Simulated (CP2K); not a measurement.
## NEXAFS of vinylpyrazine from linear-response TDDFT

Aim: the absorption lines of gas-phase vinylpyrazine (C K edge), atom by atom, and how they depend on functional, basis and the core-level correction.

Main program and level: CP2K 2026.2; linear-response TDDFT with core-valence separation, all-electron GAPW.

Most raw output is cut from this account.

## Step 1: Starting point

Bond lengths: C1–C2 1.340 Å, C2–C3 1.467 Å, C3–C4 1.393 Å, C4–N5 1.359 Å, N5–C6 1.350 Å, C6–C7 1.383 Å, C3–N8 1.357 Å, C7–N8 1.354 Å, C1–H9 1.084 Å, C1–H10 1.087 Å, C2–H11 1.089 Å, C4–H12 1.083 Å, C6–H13 1.084 Å, C7–H14 1.084 Å. Angles: C1–C2–C3 127.4°, C1–C2–H11 118.7°, C3–C2–H11 113.9°, C2–C1–H9 123.6°, C2–C1–H10 119.8°, H9–C1–H10 116.6°, C2–C3–C4 124.9°, C2–C3–N8 114.5°, C4–C3–N8 120.6°, C3–C4–N5 123.3°, C3–C4–H12 122.1°, N5–C4–H12 114.5°, C4–N5–C6 115.1°, N5–C6–C7 122.2°.

## Step 2: Relaxing the start structure

The start structure is a rough guess, built from the bonding pattern.

run.inp reads:

```
&GLOBAL
  PROJECT mol
  RUN_TYPE GEO_OPT
  PRINT_LEVEL LOW
  PREFERRED_DIAG_LIBRARY SCALAPACK
&END GLOBAL
&MOTION
  &GEO_OPT
    OPTIMIZER BFGS
    MAX_ITER 60
    MAX_FORCE 6.0E-4
    MAX_DR 6.0E-3
    RMS_DR 3.0E-3
  &END GEO_OPT
&END MOTION
&FORCE_EVAL
  &DFT
    BASIS_SET_FILE_NAME BASIS_MOLOPT_UZH
    POTENTIAL_FILE_NAME POTENTIAL_UZH
    CHARGE 0
    &MGRID
      CUTOFF 320
      REL_CUTOFF 40
    &END MGRID
    &SCF
      EPS_SCF 1.0E-6
      MAX_SCF 60
    &END SCF
    &XC
      &XC_FUNCTIONAL PBE
      &END XC_FUNCTIONAL
    &END XC
  &END DFT
  &SUBSYS
    &CELL
      ABC 15 15 15
      PERIODIC XYZ
    &END CELL
    &TOPOLOGY
      &CENTER_COORDINATES
      &END CENTER_COORDINATES
    &END TOPOLOGY
    &COORD
      C    -2.671900   -0.306500   -0.205500
      C    -1.648000    0.131300    0.540300
      C    -0.219500    0.083100    0.208600
      C     0.307300   -0.441700   -0.969600
      N     1.637600   -0.470600   -1.245100
      C     2.431500    0.051500   -0.286400
      C     1.922400    0.575900    0.888000
      N     0.596500    0.603200    1.159600
      H    -2.551100   -0.765100   -1.180000
      H    -3.689300   -0.208400    0.163500
      H    -1.861200    0.580000    1.508900
      H    -0.321700   -0.862800   -1.744600
      H     3.496400    0.037600   -0.487900
      H     2.571000    0.992400    1.650200
    &END COORD
    &KIND C
      BASIS_SET TZV2P-MOLOPT-PBE-GTH-q4
      POTENTIAL GTH-PBE-q4
    &END KIND
    &KIND N
      BASIS_SET TZV2P-MOLOPT-PBE-GTH-q5
      POTENTIAL GTH-PBE-q5
    &END KIND
    &KIND H
      BASIS_SET TZV2P-MOLOPT-PBE-GTH-q1
      POTENTIAL GTH-PBE-q1
    &END KIND
  &END SUBSYS
&END FORCE_EVAL
```

Started as:

```console
$ OMP_NUM_THREADS=2 cp2k.psmp -i run.inp -o run.out
```

Run time: 3 min. Hardware: 2 threads of Arm Neoverse V2, shared host; peak memory 1.6 GiB.

The optimisation converged. Bond lengths (Å): C1–C2 1.343, C2–C3 1.469, C3–C4 1.412, C3–N8 1.355, C4–N5 1.339, N5–C6 1.346, C6–C7 1.397, C7–N8 1.340, C–H 1.089 to 1.093.

## Step 3: C K edge, PBEh(45%), aug-cc-pVDZ

One atom of each bonding pattern is excited: C1 (bonded to C and 2 H), C2 (bonded to 2 C and H), C3 (bonded to 2 C and N), C4 (bonded to C, N and H), C6 (bonded to C, N and H) and C7 (bonded to C, N and H).

run.inp reads:

```
&GLOBAL
  PROJECT mol
  RUN_TYPE ENERGY
  PRINT_LEVEL LOW
  PREFERRED_DIAG_LIBRARY SCALAPACK
&END GLOBAL
&FORCE_EVAL
  &DFT
    BASIS_SET_FILE_NAME EMSL_BASIS_SETS
    POTENTIAL_FILE_NAME POTENTIAL
    AUTO_BASIS RI_XAS MEDIUM
    CHARGE 0
    &MGRID
      CUTOFF 300
      REL_CUTOFF 50
      NGRIDS 5
    &END MGRID
    &QS
      METHOD GAPW
    &END QS
    &POISSON
      PERIODIC NONE
      PSOLVER WAVELET
    &END POISSON
    &SCF
      SCF_GUESS ATOMIC
      EPS_SCF 1.0E-07
      MAX_SCF 60
    &END SCF
    &XC
      &XC_FUNCTIONAL
        &HYB_GGA_XC_PBEH
          _BETA 0.45
        &END HYB_GGA_XC_PBEH
      &END XC_FUNCTIONAL
      &HF
        FRACTION 0.45
        &MEMORY
          MAX_MEMORY 4800
        &END MEMORY
      &END HF
    &END XC
    &XAS_TDP
      &DONOR_STATES
        DEFINE_EXCITED BY_INDEX
        ATOM_LIST 1 2 3 4 6 7
        STATE_TYPES 1s 1s 1s 1s 1s 1s
        N_SEARCH 8
        LOCALIZE
      &END DONOR_STATES
      TAMM_DANCOFF T
      N_EXCITED 30
      GRID C 150 200
      &KERNEL
        RI_REGION 3
        &XC_FUNCTIONAL
          &HYB_GGA_XC_PBEH
            _BETA 0.45
          &END HYB_GGA_XC_PBEH
        &END XC_FUNCTIONAL
        &EXACT_EXCHANGE
          FRACTION 0.45
        &END EXACT_EXCHANGE
      &END KERNEL
    &END XAS_TDP
    &LOCALIZE
    &END LOCALIZE
  &END DFT
  &SUBSYS
    &CELL
      ABC 16 16 16
      PERIODIC NONE
    &END CELL
    &TOPOLOGY
      &CENTER_COORDINATES
      &END CENTER_COORDINATES
    &END TOPOLOGY
    &COORD
      C    -2.675230   -0.306680   -0.208727
      C    -1.651403    0.134293    0.540678
      C    -0.218238    0.090722    0.219450
      C     0.314376   -0.447342   -0.972494
      N     1.625937   -0.476788   -1.240091
      C     2.428610    0.045731   -0.293980
      C     1.919352    0.581856    0.891066
      N     0.607297    0.611425    1.159247
      H    -2.544202   -0.768226   -1.187632
      H    -3.698640   -0.214816    0.153324
      H    -1.852586    0.584981    1.515273
      H    -0.340904   -0.867292   -1.738926
      H     3.502666    0.033677   -0.490214
      H     2.582965    0.998456    1.653025
    &END COORD
    &KIND C
      BASIS_SET aug-cc-pVDZ
      POTENTIAL ALL
    &END KIND
    &KIND N
      BASIS_SET aug-cc-pVDZ
      POTENTIAL ALL
    &END KIND
    &KIND H
      BASIS_SET aug-cc-pVDZ
      POTENTIAL ALL
    &END KIND
  &END SUBSYS
&END FORCE_EVAL
```

Run time: 2.5 min. Hardware: 2 threads; peak memory 3.7 GiB.

238 basis functions. The leading line of an atom is its first one with 35 % of the strongest within 2.5 eV of its lowest line over the strength cut. The first lines with a strength over 0.0015, states within 0.01 eV together:

| atom | energy (eV) | states | strength, one atom |
| --- | --- | --- | --- |
| C1 (bonded to C and 2 H) | 280.48 | 1 | 0.0485 |
|  | 284.37 | 1 | 0.0059 |
|  | 284.81 | 1 | 0.0194 |
|  | 285.32 | 1 | 0.0035 |
|  | 285.98 | 1 | 0.0065 |
|  | 286.32 | 1 | 0.0021 |
|  | 286.37 | 1 | 0.0034 |
| C2 (bonded to 2 C and H) | 280.88 | 1 | 0.0415 |
|  | 283.38 | 1 | 0.0039 |
|  | 284.46 | 1 | 0.0126 |
|  | 284.73 | 1 | 0.0112 |
|  | 285.35 | 1 | 0.0030 |
|  | 286.44 | 1 | 0.0042 |
|  | 287.16 | 1 | 0.0060 |
| C3 (bonded to 2 C and N) | 281.74 | 1 | 0.0474 |
|  | 285.72 | 1 | 0.0126 |
|  | 287.22 | 1 | 0.0020 |
|  | 287.48 | 1 | 0.0015 |
|  | 288.14 | 1 | 0.0043 |
|  | 288.37 | 1 | 0.0022 |
|  | 288.41 | 1 | 0.0037 |
| C4 (bonded to C, N and H) | 281.46 | 1 | 0.0529 |
|  | 285.55 | 1 | 0.0122 |
|  | 286.42 | 1 | 0.0031 |
|  | 287.13 | 1 | 0.0037 |
|  | 287.26 | 1 | 0.0016 |
|  | 287.38 | 1 | 0.0016 |
|  | 288.13 | 1 | 0.0040 |
| C6 (bonded to C, N and H) | 281.50 | 1 | 0.0508 |
|  | 283.28 | 1 | 0.0020 |
|  | 285.33 | 1 | 0.0124 |
|  | 286.25 | 1 | 0.0070 |
|  | 286.43 | 1 | 0.0025 |
|  | 286.97 | 1 | 0.0022 |
|  | 287.49 | 1 | 0.0028 |
| C7 (bonded to C, N and H) | 281.63 | 1 | 0.0523 |
|  | 283.13 | 1 | 0.0021 |
|  | 285.35 | 1 | 0.0127 |
|  | 286.26 | 1 | 0.0061 |
|  | 286.45 | 1 | 0.0030 |
|  | 286.97 | 1 | 0.0028 |
|  | 287.52 | 1 | 0.0026 |

On this uncorrected scale the thresholds (GW2X ionisation energy less its shift, from the run below) lie at C1 286.4, C2 286.5, C3 287.6, C4 287.4, C6 287.3 and C7 287.3 eV; lines above them are discretised continuum.

Broadened with Gaussians of full width 0.5 eV, alike atoms added (oscillator strength per eV; rows of zeros left out):

| E (eV) | sum | C1 | C2 | C3 |
| --- | --- | --- | --- | --- |
| 280.00 | 0.008 | 0.008 | 0.000 | 0.000 |
| 280.25 | 0.053 | 0.051 | 0.001 | 0.000 |
| 280.50 | 0.106 | 0.090 | 0.016 | 0.000 |
| 280.75 | 0.106 | 0.040 | 0.065 | 0.000 |
| 281.00 | 0.087 | 0.005 | 0.065 | 0.000 |
| 281.25 | 0.150 | 0.000 | 0.017 | 0.006 |
| 281.50 | 0.321 | 0.000 | 0.001 | 0.047 |
| 281.75 | 0.260 | 0.000 | 0.000 | 0.088 |
| 282.00 | 0.075 | 0.000 | 0.000 | 0.042 |
| 282.25 | 0.007 | 0.000 | 0.000 | 0.005 |
| 282.75 | 0.001 | 0.000 | 0.000 | 0.000 |
| 283.00 | 0.007 | 0.000 | 0.001 | 0.000 |
| 283.25 | 0.015 | 0.000 | 0.006 | 0.000 |
| 283.50 | 0.011 | 0.000 | 0.006 | 0.001 |
| 283.75 | 0.003 | 0.000 | 0.002 | 0.001 |
| 284.00 | 0.005 | 0.002 | 0.002 | 0.000 |
| 284.25 | 0.026 | 0.010 | 0.016 | 0.000 |
| 284.50 | 0.057 | 0.022 | 0.035 | 0.000 |
| 284.75 | 0.069 | 0.037 | 0.030 | 0.000 |
| 285.00 | 0.052 | 0.027 | 0.012 | 0.000 |
| 285.25 | 0.070 | 0.011 | 0.006 | 0.002 |
| 285.50 | 0.083 | 0.007 | 0.005 | 0.014 |
| 285.75 | 0.059 | 0.010 | 0.002 | 0.023 |
| 286.00 | 0.047 | 0.017 | 0.002 | 0.010 |
| 286.25 | 0.064 | 0.017 | 0.008 | 0.001 |
| 286.50 | 0.057 | 0.012 | 0.010 | 0.001 |
| 286.75 | 0.045 | 0.012 | 0.007 | 0.001 |
| 287.00 | 0.068 | 0.019 | 0.017 | 0.003 |
| 287.25 | 0.076 | 0.021 | 0.024 | 0.006 |
| 287.50 | 0.050 | 0.010 | 0.013 | 0.006 |
| 287.75 | 0.041 | 0.002 | 0.008 | 0.005 |
| 288.00 | 0.066 | 0.002 | 0.008 | 0.009 |
| 288.25 | 0.081 | 0.003 | 0.008 | 0.017 |
| 288.50 | 0.067 | 0.006 | 0.010 | 0.019 |
| 288.75 | 0.074 | 0.009 | 0.014 | 0.030 |
| 289.00 | 0.083 | 0.008 | 0.018 | 0.032 |
| 289.25 | 0.073 | 0.003 | 0.016 | 0.019 |
| 289.50 | 0.077 | 0.003 | 0.012 | 0.019 |

## Step 4: GW2X correction, C K edge

Changed: GW2X switched on. The orbitals of the earlier run with this functional and basis are copied in, so most of the SCF is skipped.

Changes to run.inp since step 3:

```diff
@@ -25,3 +25,3 @@
     &SCF
-      SCF_GUESS ATOMIC
+      SCF_GUESS RESTART
       EPS_SCF 1.0E-07
@@ -64,2 +64,4 @@
       &END KERNEL
+      &GW2X
+      &END GW2X
     &END XAS_TDP
```

Run time: 62 s. Hardware: 2 threads; peak memory 4 GiB; 1.8 min of CPU time.

The closing ENERGY line (-339.588 Ha) differs from the SCF total energy (-341.380 Ha); it is printed after the GW2X step and isn't used here.

Against PBEh(45%) in aug-cc-pVDZ, the leading lines move by +5.95 eV (C1, to 286.43), +5.92 eV (C2, to 286.80), +5.42 eV (C3, to 287.16), +5.64 eV (C4, to 287.10), +5.58 eV (C6, to 287.08) and +5.67 eV (C7, to 287.30).

| atom | GW2X shift (eV) | core ionisation energy (eV) | leading line (eV) | term value (eV) |
| --- | --- | --- | --- | --- |
| C1 | 5.95 | 292.32 | 286.43 | 5.89 |
| C2 | 5.92 | 292.43 | 286.80 | 5.63 |
| C3 | 5.42 | 293.06 | 287.16 | 5.90 |
| C4 | 5.64 | 293.05 | 287.10 | 5.95 |
| C6 | 5.58 | 292.90 | 287.08 | 5.82 |
| C7 | 5.67 | 293.02 | 287.30 | 5.72 |

## Step 5: Another basis, C K edge

Changed: basis from aug-cc-pVDZ to pc-2.

Changes to run.inp since step 3:

```diff
@@ -94,3 +94,3 @@
     &KIND C
-      BASIS_SET aug-cc-pVDZ
+      BASIS_SET pc-2
       POTENTIAL ALL
@@ -98,3 +98,3 @@
     &KIND N
-      BASIS_SET aug-cc-pVDZ
+      BASIS_SET pc-2
       POTENTIAL ALL
@@ -102,3 +102,3 @@
     &KIND H
-      BASIS_SET aug-cc-pVDZ
+      BASIS_SET pc-2
       POTENTIAL ALL
```

Run time: 3.5 min. Hardware: 2 threads; peak memory 6.1 GiB.

Against PBEh(45%) in aug-cc-pVDZ, the leading lines move by -0.32 eV (C1, to 280.16), -0.31 eV (C2, to 280.57), -0.29 eV (C3, to 281.45), -0.27 eV (C4, to 281.19), -0.27 eV (C6, to 281.23) and -0.28 eV (C7, to 281.35); the strength of C1's goes from 0.0485 to 0.0510. The next line of C1 over the strength cut lies 4.25 eV higher, against 3.89.

| atom | energy (eV) | states | strength, one atom |
| --- | --- | --- | --- |
| C1 (bonded to C and 2 H) | 280.16 | 1 | 0.0510 |
|  | 284.41 | 1 | 0.0090 |
|  | 284.74 | 1 | 0.0280 |
|  | 285.05 | 1 | 0.0032 |
| C2 (bonded to 2 C and H) | 280.57 | 1 | 0.0432 |
|  | 283.12 | 1 | 0.0045 |
|  | 284.17 | 1 | 0.0133 |
|  | 284.76 | 1 | 0.0188 |
| C3 (bonded to 2 C and N) | 281.45 | 1 | 0.0496 |
|  | 285.47 | 1 | 0.0136 |
|  | 287.12 | 1 | 0.0022 |
|  | 287.93 | 1 | 0.0063 |
| C4 (bonded to C, N and H) | 281.19 | 1 | 0.0556 |
|  | 285.58 | 1 | 0.0196 |
|  | 287.06 | 1 | 0.0017 |
|  | 287.70 | 1 | 0.0062 |
| C6 (bonded to C, N and H) | 281.23 | 1 | 0.0533 |
|  | 282.99 | 1 | 0.0021 |
|  | 285.39 | 1 | 0.0196 |
|  | 286.04 | 1 | 0.0070 |
| C7 (bonded to C, N and H) | 281.35 | 1 | 0.0549 |
|  | 282.83 | 1 | 0.0022 |
|  | 285.39 | 1 | 0.0199 |
|  | 286.05 | 1 | 0.0062 |

## Step 6: The C K edge level by level

| level | exact exchange (%) | C1 (eV) | C2 (eV) | C3 (eV) | C4 (eV) | C6 (eV) | C7 (eV) |
| --- | --- | --- | --- | --- | --- | --- | --- |
| PBEh(45%) | 45 | 280.48 | 280.88 | 281.74 | 281.46 | 281.50 | 281.63 |
| PBEh(45%) + GW2X | 45 | 286.43 | 286.80 | 287.16 | 287.10 | 287.08 | 287.30 |

Leading lines.

## Step 7: Results

```json
{"C 1s ionisation energy, PBEh(45%) + GW2X": "C1 292.32, C2 292.43, C3 293.06, C4 293.05, C6 292.90 and C7 293.02 eV", "C K edge, leading lines, PBEh(45%) + GW2X": "C1 286.43 eV, C2 286.80 eV, C3 287.16 eV, C4 287.10 eV, C6 287.08 eV and C7 287.30 eV"}
```

What this shows: At PBEh(45%) + GW2X the leading lines run from C1 (bonded to C and 2 H) to C7 (bonded to C, N and H) over 0.87 eV. Lines are vertical, at one geometry, with no vibrational structure. GW2X ionisation energies and lines can be off by 1 to 2 eV either way, and a good line position may hide errors that cancel. These values hold no scalar relativity, about 0.1 eV for C 1s. Rydberg lines, and the discretised continuum above threshold, depend on the basis and the box.

[Logs are printed without paths, hosts, clocks, repeated set-up lines and the standing remarks that a program may print on its own settings, such as how far it seeks lower states.]

[Hosts, paths, dates, database ids (printed as entryN), source tags and the programs' standing remarks are cut or masked in the printed files.]
